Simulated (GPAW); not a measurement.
**1T-GeBr2 monolayer: simulated STM images**

What would a tunnelling microscope show on 1T-GeBr2 monolayer?

Main program and level: GPAW 26.7.0; GPAW, PAW setups; layer in a repeated cell with vacuum, relaxation of atoms and in-plane cell, in the first sound run; inputs show where later runs differ.

### 1. The starting structure

The cell holds 3 atoms: 2 Br and 1 Ge. Its edges and angles: a = 3.289 Å, b = 3.289 Å, c = 20.803 Å, α = 90.0°, β = 90.0°, γ = 120.0°. Vacuum lies along c.

### 2. Relaxation

Forces are removed first; all later runs use this geometry.

The input, run.py:

```python
import json
import numpy as np
from ase import Atoms
from ase.filters import FrechetCellFilter
from ase.optimize import BFGS
from gpaw import GPAW, PW

slab = Atoms(
    ['Br', 'Ge', 'Br'],
    positions=[
        [1.64437, 0.94938, 9.00000],
        [0.00000, 0.00000, 10.40155],
        [-0.00000, 1.89875, 11.80309]],
    cell=[[3.28874, 0.0, 0.0], [-1.64437, 2.84813, 0.0], [0.0, 0.0, 20.8031]],
    pbc=[True, True, True])

slab.calc = GPAW(mode=PW(600), xc='PBE', kpts={'size': (12, 12, 1), 'gamma': True},
                 occupations={'name': 'fermi-dirac', 'width': 0.05}, nbands='200%',
                 convergence={'density': 1e-05}, maxiter=200,
                 symmetry={'tolerance': 1e-3}, txt='slab.txt')
result = {}
# The in-plane cell is free; stress needs a cell that repeats along all three vectors
path = []
opt = BFGS(FrechetCellFilter(slab, mask=[1, 1, 0, 0, 0, 1]), maxstep=0.2)
opt.attach(lambda: path.append((slab.get_potential_energy(), slab.positions.tolist(), slab.get_forces().tolist())))
result['relaxed'] = bool(opt.run(fmax=0.02, steps=45))
result['path'] = path
result['cell'] = slab.cell.tolist()
print('in-plane lattice', slab.cell.cellpar().round(4)[[0, 1, 5]])
energy = slab.get_potential_energy()
fermi = slab.calc.get_fermi_level()
v = slab.calc.get_electrostatic_potential().mean((0, 1)) - fermi
n = slab.calc.get_pseudo_density().mean((0, 1))
L = slab.cell[2, 2]
z = np.arange(len(v)) * L / len(v)
low, high = slab.positions[:, 2].min(), slab.positions[:, 2].max()
below, above = np.interp([low - 6.8, high + 6.8], z, v)
slopes = [np.interp(x, z, np.gradient(v, z)) for x in (low - 6.8, high + 6.8)]
eps = np.array([[slab.calc.get_eigenvalues(k, s) for k in range(len(slab.calc.get_ibz_k_points()))]
                for s in range(slab.calc.get_number_of_spins())]) - fermi
top, bottom = eps[eps < 0].max(), eps[eps > 0].min()
dipole = slab.get_dipole_moment()[2]
print(f'energy {energy:.4f} eV, Fermi level {fermi:.4f} eV, dipole {dipole:.5f} e A')
print(f'potential 6.8 A off the faces, from the Fermi level: lower {below:.4f} eV, upper {above:.4f} eV')
print(f'slope of the potential there: lower {slopes[0]:.5f}, upper {slopes[1]:.5f} eV/A')
print(f'nearest levels on the mesh: {top:.4f} and {bottom:.4f} eV')
print('magnetic moment', round(slab.get_magnetic_moment(), 3))
result.update(energy=energy, fermi=fermi, dipole=dipole, below=below, above=above, slopes=slopes, edges=[top, bottom],
              z=z.tolist(), v=v.tolist(), n=n.tolist(), positions=slab.positions.tolist(),
              forces=slab.get_forces(apply_constraint=False).tolist(), moments=slab.get_magnetic_moments().tolist())
json.dump(result, open('result.json', 'w'))
```

On the command line:

```bash
$ OMP_NUM_THREADS=1 OPENBLAS_NUM_THREADS=1 python run.py
```

What it wrote:

```text
Step          Energy          fmax
BFGS:    0       -4.789425        7.176934
BFGS:    1       -6.886308        4.906815
BFGS:    2       -8.964874        1.889173
BFGS:    3       -9.345638        0.825980
BFGS:    4       -9.413169        0.371761
BFGS:    5       -9.423848        0.357753
BFGS:    6       -9.434824        0.407786
BFGS:    7       -9.456931        0.421203
BFGS:    8       -9.484519        0.334547
BFGS:    9       -9.505585        0.153959
BFGS:   10       -9.511093        0.043329
BFGS:   11       -9.511401        0.006773
in-plane lattice [  4.0669   4.0669 120.    ]
energy -9.5114 eV, Fermi level -2.9013 eV, dipole 0.00053 e A
potential 6.8 A off the faces, from the Fermi level: lower 5.4195 eV, upper 5.4197 eV
slope of the potential there: lower -0.00011, upper 0.00001 eV/A
nearest levels on the mesh: -1.1905 and 1.1576 eV
magnetic moment 0.0
```

Run time: 6.5 min. Hardware: 1 thread of Intel Xeon Platinum 8559C (Emerald Rapids), shared host; peak memory 0.52 GiB.

Numbers from this step:

```
dipole along the normal                    : 5.35e-4 e·Å
levels nearest the Fermi level on the mesh : -1.191, 1.158 eV from the Fermi level
```

Table of electrostatic potential energy of an electron (without an applied field's), less the Fermi level, planar mean by z:

| z (Å) | electrostatic potential energy of an electron (without an applied field's), less the Fermi level, planar mean (eV) |
| --- | --- |
| 0 | 5.42 |
| 1 | 5.42 |
| 2 | 5.42 |
| 3 | 5.42 |
| 4 | 5.42 |
| 5 | 5.42 |
| 6 | 5.41 |
| 7 | 5.29 |
| 8 | 2.28 |
| 9 | -8.56 |
| 10 | -5.22 |
| 11 | -2.70 |
| 12 | -9.93 |
| 13 | 3.74 |
| 14 | 5.35 |
| 15 | 5.42 |
| 16 | 5.42 |
| 17 | 5.42 |
| 18 | 5.42 |
| 19 | 5.42 |
| 20 | 5.42 |

The pseudo valence density, planar mean by z:

| z (Å) | pseudo valence density, planar mean (e/Å³) |
| --- | --- |
| 5.0 | 1.4e-5 |
| 5.5 | 6.5e-5 |
| 6.0 | 3.2e-4 |
| 6.5 | 0.00154 |
| 7.0 | 0.00757 |
| 7.5 | 0.0372 |
| 8.0 | 0.154 |
| 8.5 | 0.284 |
| 9.0 | 0.297 |
| 9.5 | 0.276 |
| 10.0 | 0.209 |
| 10.5 | 0.0505 |
| 11.0 | 0.245 |
| 11.5 | 0.306 |
| 12.0 | 0.273 |
| 12.5 | 0.259 |
| 13.0 | 0.0910 |
| 13.5 | 0.0197 |
| 14.0 | 0.00400 |
| 14.5 | 8.2e-4 |
| 15.0 | 1.7e-4 |
| 15.5 | 3.6e-5 |
| 16.0 | 7.2e-6 |

The relaxation lowered the energy of the cell by 4.72 eV (energies extrapolated to zero smearing; the optimiser's log prints free energies). The largest force left on a free atom is 0.0017 eV/Å.

### 3. Plane waves, PBE

With the geometry fixed, the planar mean of the potential gives the vacuum level on each side.

This step: GPAW, PAW setups; slab in vacuum (GPAW 26.7.0).

The cell differs from the one that the last finished run ended in (c 20.803 → 21.209 Å).

The input, run.py:

```python
import json
import numpy as np
from ase import Atoms
from ase.dft.stm import STM
from gpaw import GPAW, PW

slab = Atoms(
    ['Br', 'Ge', 'Br'],
    positions=[
        [2.03345, 1.17402, 9.00000],
        [-0.00000, 0.00000, 10.60433],
        [-0.00000, 2.34802, 12.20865]],
    cell=[[4.0669, -0.0, 0.0], [-2.03345, 3.52203, 0.0], [0.0, 0.0, 21.2086]],
    pbc=[True, True, False])

slab.calc = GPAW(mode=PW(400), xc='PBE', kpts={'size': (12, 12, 1), 'gamma': True},
                 occupations={'name': 'fermi-dirac', 'width': 0.05}, nbands='200%',
                 convergence={'density': 1e-05}, maxiter=200,
                 poissonsolver={'dipolelayer': 'xy'},
                 symmetry={'tolerance': 1e-3}, txt='slab.txt')
result = {}
energy = slab.get_potential_energy()
fermi = slab.calc.get_fermi_level()
v = slab.calc.get_electrostatic_potential().mean((0, 1)) - fermi
n = slab.calc.get_pseudo_density().mean((0, 1))
L = slab.cell[2, 2]
z = np.arange(len(v)) * L / len(v)
low, high = slab.positions[:, 2].min(), slab.positions[:, 2].max()
below, above = np.interp([low - 6.8, high + 6.8], z, v)
slopes = [np.interp(x, z, np.gradient(v, z)) for x in (low - 6.8, high + 6.8)]
eps = np.array([[slab.calc.get_eigenvalues(k, s) for k in range(len(slab.calc.get_ibz_k_points()))]
                for s in range(slab.calc.get_number_of_spins())]) - fermi
top, bottom = eps[eps < 0].max(), eps[eps > 0].min()
dipole = slab.get_dipole_moment()[2]
print(f'energy {energy:.4f} eV, Fermi level {fermi:.4f} eV, dipole {dipole:.5f} e A')
print(f'potential 6.8 A off the faces, from the Fermi level: lower {below:.4f} eV, upper {above:.4f} eV')
print(f'slope of the potential there: lower {slopes[0]:.5f}, upper {slopes[1]:.5f} eV/A')
print(f'nearest levels on the mesh: {top:.4f} and {bottom:.4f} eV')
print('magnetic moment', round(slab.get_magnetic_moment(), 3))
result.update(energy=energy, fermi=fermi, dipole=dipole, below=below, above=above, slopes=slopes, edges=[top, bottom],
              z=z.tolist(), v=v.tolist(), n=n.tolist(), positions=slab.positions.tolist(),
              forces=slab.get_forces(apply_constraint=False).tolist(), moments=slab.get_magnetic_moments().tolist())

# Images need the states of the whole zone, up to time reversal
slab.calc = slab.calc.fixed_density(symmetry={'point_group': False}, txt='states.txt', nbands='320%',
                                    convergence={'bands': 'CBM+2.3'})
stm = STM(slab)
result['stm'] = []
for bias in [-1.5, 2.0]:
    height = high + 3.0
    current = stm.get_averaged_current(bias, height)
    x, y, h = stm.scan(bias, current)
    i, f = divmod(height / L * stm.ldos.shape[2], 1)
    I = abs((1 - f) * stm.ldos[:, :, int(i)] + f * stm.ldos[:, :, int(i) + 1])
    print(f'bias {bias} V: mean current at 3.0 A {current:.4e}, corrugation {np.ptp(h):.4f} A')
    result['stm'].append(dict(bias=bias, current=current, h=(h - high).tolist(), I=I.tolist()))
json.dump(result, open('result.json', 'w'))
```

What it wrote:

```text
energy -9.5033 eV, Fermi level -2.7220 eV, dipole 0.00122 e A
potential 6.8 A off the faces, from the Fermi level: lower 5.1960 eV, upper 5.1885 eV
slope of the potential there: lower -0.00007, upper 0.00007 eV/A
nearest levels on the mesh: -1.4176 and 0.9304 eV
magnetic moment 0.0
bias -1.5 V: mean current at 3.0 A 6.5701e-06, corrugation 0.8340 A
bias 2.0 V: mean current at 3.0 A 4.8263e-05, corrugation 0.2716 A
```

Elapsed: 69 s, on 1 thread; peak memory 0.54 GiB.

Numbers from this step:

```yaml
dipole_along_the_normal: 0.001222 e·Å
levels_nearest_the_fermi_level_on_the_mesh: -1.418, 0.9304 eV from the Fermi level
upper_work_function: 5.188 eV
lower_work_function: 5.196 eV
corrugation_minus_1p5: 0.8340 Å
corrugation_2: 0.2716 Å
upper_ionisation_energy: 6.606 eV
```

The electrostatic potential energy of an electron (without an applied field's), less the Fermi level, planar mean by z:

| z (Å) | electrostatic potential energy of an electron (without an applied field's), less the Fermi level, planar mean (eV) |
| --- | --- |
| 0 | 5.19 |
| 1 | 5.20 |
| 2 | 5.20 |
| 3 | 5.20 |
| 4 | 5.20 |
| 5 | 5.20 |
| 6 | 5.19 |
| 7 | 5.13 |
| 8 | 3.54 |
| 9 | -10.2 |
| 10 | -2.92 |
| 11 | -5.55 |
| 12 | -8.72 |
| 13 | 2.00 |
| 14 | 5.05 |
| 15 | 5.18 |
| 16 | 5.19 |
| 17 | 5.19 |
| 18 | 5.19 |
| 19 | 5.19 |
| 20 | 5.19 |
| 21 | 5.19 |

The pseudo valence density, planar mean by z:

| z (Å) | pseudo valence density, planar mean (e/Å³) |
| --- | --- |
| 5 | 7.7e-6 |
| 6 | 1.7e-4 |
| 7 | 0.00403 |
| 8 | 0.0899 |
| 9 | 0.276 |
| 10 | 0.243 |
| 11 | 0.207 |
| 12 | 0.297 |
| 13 | 0.157 |
| 14 | 0.00785 |
| 15 | 3.3e-4 |
| 16 | 1.3e-5 |

Tip height over the top atom over a1 and a2. Sample bias -1.5 V, constant current at the mean current 3.0 Å over the top atom.

Ten even steps from '_' (2.42 Å) to '@' (3.25 Å):
```
==++++++**######%%%%%%%%######**++++++==
++++++**####%%%%%%%%%%%%%%####**++++++==
++++**##%%%%%%%%@@@@%%%%%%%%##**++++++++
++**##%%%%%%@@@@@@@@@@%%%%%%##**++++++++
**####%%%%@@@@@@@@@@@@%%%%####**++++++++
**##%%%%@@@@@@@@@@@@@@%%%%##**++++==++++
**##%%%%@@@@@@@@@@@@%%%%##**++++====++++
##%%%%@@@@@@@@@@@@@@%%%%##**++==--==++**
##%%%%@@@@@@@@@@@@%%%%##**++==----==++**
##%%%%%%@@@@@@%%%%%%##**++==--::--==++**
##%%%%%%%%%%%%%%%%##**++==::....::==++**
####%%%%%%%%%%####**++==::..__..::==++**
**####%%%%####****++==::..____..::==++**
**##########**++++==--..______..--==++++
************++++==--::........::--==++++
++++++++++++++==------::::::------==++++
++++++++++++========================++++
++++++++++++++++++++++++++++++++++++++++
======++++++++++************++++++++++==
====++++++******##########******++++++==
```
Columns: a1 from 0 to 0.95; rows upwards: a2 from 0 to 0.95.

Local density of states summed over the bias window over a1 and a2. Sample bias -1.5 V, constant height 3.0 Å over the top atom.

Values in units of 1e-5 arbitrary, 12 rows by 16 columns, each cell a mean:
```
0.4 0.5 0.5 0.6 0.7 0.8 0.9 0.9 0.9 0.9 0.8 0.7 0.6 0.5 0.4 0.4
0.5 0.6 0.7 0.8 1.0 1.1 1.2 1.2 1.1 1.0 0.9 0.7 0.6 0.5 0.4 0.4
0.6 0.7 0.9 1.0 1.2 1.3 1.4 1.3 1.2 1.1 0.9 0.7 0.6 0.5 0.4 0.5
0.7 0.8 1.0 1.2 1.4 1.4 1.4 1.3 1.2 1.0 0.8 0.6 0.5 0.4 0.4 0.5
0.7 0.9 1.1 1.3 1.4 1.4 1.3 1.2 1.0 0.8 0.6 0.5 0.4 0.4 0.4 0.5
0.8 0.9 1.1 1.2 1.3 1.2 1.1 1.0 0.8 0.6 0.4 0.3 0.3 0.3 0.4 0.6
0.7 0.9 1.0 1.1 1.0 1.0 0.8 0.7 0.5 0.4 0.3 0.2 0.3 0.3 0.4 0.6
0.7 0.8 0.8 0.8 0.8 0.7 0.6 0.5 0.4 0.3 0.2 0.2 0.2 0.3 0.4 0.5
0.6 0.6 0.7 0.6 0.6 0.5 0.4 0.4 0.3 0.2 0.2 0.2 0.3 0.3 0.4 0.5
0.5 0.5 0.5 0.5 0.4 0.4 0.4 0.3 0.3 0.3 0.3 0.3 0.4 0.4 0.4 0.5
0.4 0.4 0.4 0.4 0.4 0.4 0.5 0.5 0.5 0.5 0.5 0.5 0.4 0.4 0.4 0.4
0.4 0.4 0.4 0.5 0.5 0.6 0.6 0.7 0.7 0.7 0.6 0.6 0.5 0.5 0.4 0.4
```
Columns: a1 from 0 to 0.95; rows upwards: a2 from 0 to 0.95.

Tip height over the top atom over a1 and a2. Sample bias 2 V, constant current at the mean current 3.0 Å over the top atom.

Ten even steps from '0' (2.88 Å) to '9' (3.15 Å):
```
00012455666655421000
00124567777765421000
11245678888765421100
12457889998875421101
24568899998865421111
35678999998765321112
45789999998754211112
46789999987643211123
56789999876532111123
56788888765421101124
56778877654211001124
45667665432100000123
45555554321100001123
34444432211000001122
22222221110000001112
11111111111101111111
10011111111111111111
00000111222222211100
00001122334433221100
00011234455544321100
```
Columns: a1 from 0 to 0.95; rows upwards: a2 from 0 to 0.95.

Local density of states summed over the bias window over a1 and a2. Sample bias 2 V, constant height 3.0 Å over the top atom.

Values in units of 1e-5 arbitrary, 12 rows by 16 columns, each cell a mean:
```
4.0 4.1 4.3 4.6 5.0 5.3 5.5 5.6 5.6 5.4 5.2 4.9 4.5 4.2 4.0 3.9
4.2 4.4 4.7 5.1 5.6 5.9 6.1 6.2 6.0 5.7 5.3 4.9 4.5 4.2 4.1 4.0
4.5 4.8 5.3 5.7 6.2 6.5 6.6 6.5 6.2 5.8 5.3 4.9 4.5 4.2 4.1 4.2
4.8 5.3 5.8 6.2 6.6 6.8 6.8 6.5 6.1 5.6 5.1 4.7 4.3 4.2 4.2 4.4
5.1 5.5 6.0 6.4 6.7 6.7 6.5 6.2 5.7 5.2 4.8 4.5 4.2 4.2 4.3 4.6
5.2 5.6 6.0 6.3 6.4 6.3 6.0 5.7 5.2 4.8 4.5 4.2 4.1 4.2 4.4 4.7
5.1 5.4 5.7 5.8 5.8 5.6 5.3 5.0 4.6 4.3 4.1 4.0 4.0 4.2 4.4 4.7
4.9 5.1 5.2 5.2 5.1 5.0 4.8 4.5 4.3 4.1 4.0 4.0 4.0 4.2 4.4 4.6
4.6 4.6 4.7 4.7 4.6 4.5 4.3 4.2 4.1 4.0 4.0 4.0 4.1 4.2 4.3 4.4
4.2 4.2 4.2 4.2 4.2 4.2 4.2 4.2 4.2 4.2 4.2 4.2 4.2 4.2 4.2 4.2
4.0 4.0 4.0 4.1 4.2 4.3 4.4 4.5 4.5 4.5 4.5 4.4 4.3 4.2 4.1 4.0
3.9 3.9 4.0 4.2 4.4 4.6 4.8 4.9 5.0 4.9 4.8 4.7 4.4 4.2 4.1 3.9
```
Columns: a1 from 0 to 0.95; rows upwards: a2 from 0 to 0.95.

The layer is gapped, so the Fermi level lies somewhere inside the gap, set by smearing and numerics, and these work functions are no property of the material; the band edges below the vacuum level are. The potential is flat to 6.8e-5 eV/Å where it is read, so the vacuum is wide enough.

### 4. A changed run

One more run, with changed settings.

Edit run.py of step 3 so:

```diff
@@ -3,4 +3,4 @@
 from ase import Atoms
-from ase.dft.stm import STM
 from gpaw import GPAW, PW
+from gpaw.external import ConstantElectricField
 
@@ -13,3 +13,3 @@
     cell=[[4.0669, -0.0, 0.0], [-2.03345, 3.52203, 0.0], [0.0, 0.0, 21.2086]],
-    pbc=[True, True, False])
+    pbc=[True, True, True])
 
@@ -17,4 +17,4 @@
                  occupations={'name': 'fermi-dirac', 'width': 0.05}, nbands='200%',
-                 convergence={'density': 1e-05}, maxiter=200,
-                 poissonsolver={'dipolelayer': 'xy'},
+                 convergence={'density': 1e-05}, maxiter=100,
+                 external=ConstantElectricField(0.1, [0, 0, 1]),
                  symmetry={'tolerance': 1e-3}, txt='slab.txt')
@@ -42,16 +42,2 @@
               forces=slab.get_forces(apply_constraint=False).tolist(), moments=slab.get_magnetic_moments().tolist())
-
-# Images need the states of the whole zone, up to time reversal
-slab.calc = slab.calc.fixed_density(symmetry={'point_group': False}, txt='states.txt', nbands='320%',
-                                    convergence={'bands': 'CBM+2.3'})
-stm = STM(slab)
-result['stm'] = []
-for bias in [-1.5, 2.0]:
-    height = high + 3.0
-    current = stm.get_averaged_current(bias, height)
-    x, y, h = stm.scan(bias, current)
-    i, f = divmod(height / L * stm.ldos.shape[2], 1)
-    I = abs((1 - f) * stm.ldos[:, :, int(i)] + f * stm.ldos[:, :, int(i) + 1])
-    print(f'bias {bias} V: mean current at 3.0 A {current:.4e}, corrugation {np.ptp(h):.4f} A')
-    result['stm'].append(dict(bias=bias, current=current, h=(h - high).tolist(), I=I.tolist()))
 json.dump(result, open('result.json', 'w'))
```

What it wrote:

```text
energy -9.5058 eV, Fermi level -2.7629 eV, dipole 0.04950 e A
potential 6.8 A off the faces, from the Fermi level: lower 5.2982 eV, upper 5.1685 eV
slope of the potential there: lower 0.02941, upper 0.02955 eV/A
nearest levels on the mesh: -1.3772 and 0.9706 eV
magnetic moment 0.0
```

It took 48 s on 1 thread; peak memory 0.4 GiB.

The run finished. A setting was moved off its sound value on purpose, so it serves as a test and not as the result.

The fault put into the input: a field without a dipole layer in a repeating cell (field = 0.1, dipole = false and pbc_z = true).

The two runs compared:

| quantity | this run | sound run | difference |
| --- | --- | --- | --- |
| dipole along the normal (e·Å) | 0.049496 | 0.0012221 | 0.0483 |

The two runs differ clearly in the dipole along the normal: 0.0495 e·Å against 0.00122 e·Å.

### 5. What came out

| Item | Value |
| --- | --- |
| work function, upper and lower face (Fermi level placed in the gap by the smearing) | 5.188 and 5.196 eV |
| ionisation energy from the upper face (highest filled level on the mesh) | 6.61 eV |
| electron affinity from the upper face (lowest empty Kohn-Sham level on the mesh) | 4.26 eV |
| dipole along the normal | 0.0012 e Å, near the numerical noise |
| corrugation at -1.5 V | 0.834 Å |
| corrugation at 2 V | 0.272 Å |

In words: The corrugation at constant current is largest at -1.5 V, where the tip height varies by 0.83 Å over the cell. Negative sample bias images filled states, positive bias empty ones. The levels nearest the Fermi level on the mesh lie 2.35 eV apart, so the slab is gapped there: the smearing puts the Fermi level inside the gap, and from either face the ionisation energy is the work function plus 1.4 eV. Both are Kohn-Sham levels on the mesh, and semilocal gaps are too small, so the affinity tends to come out too large and the ionisation energy too small. The images are of Tersoff-Hamann type: an s-wave tip, no tip-sample forces, heights closer than in a microscope. The starting lattice was a guess from atomic radii; the relaxation moved it by 24 %. Biases count from a Fermi level whose place in the gap is arbitrary, so only their reach past the band edges has a meaning. The small printed dipole stands for a step of -15 meV from the lower to the upper face, and the probes find -7.5 meV; values this small are near the numerical noise of both. The layer's cell and atoms come from the relaxation; spin-orbit coupling and temperature are left out.

[Logs are printed without paths, hosts, clocks, repeated set-up lines and the standing remarks that a program may print on its own settings, such as how far it seeks lower states.]

[Hosts, paths, dates, database ids (printed as entryN), source tags and the programs' standing remarks are cut or masked in the printed files.]
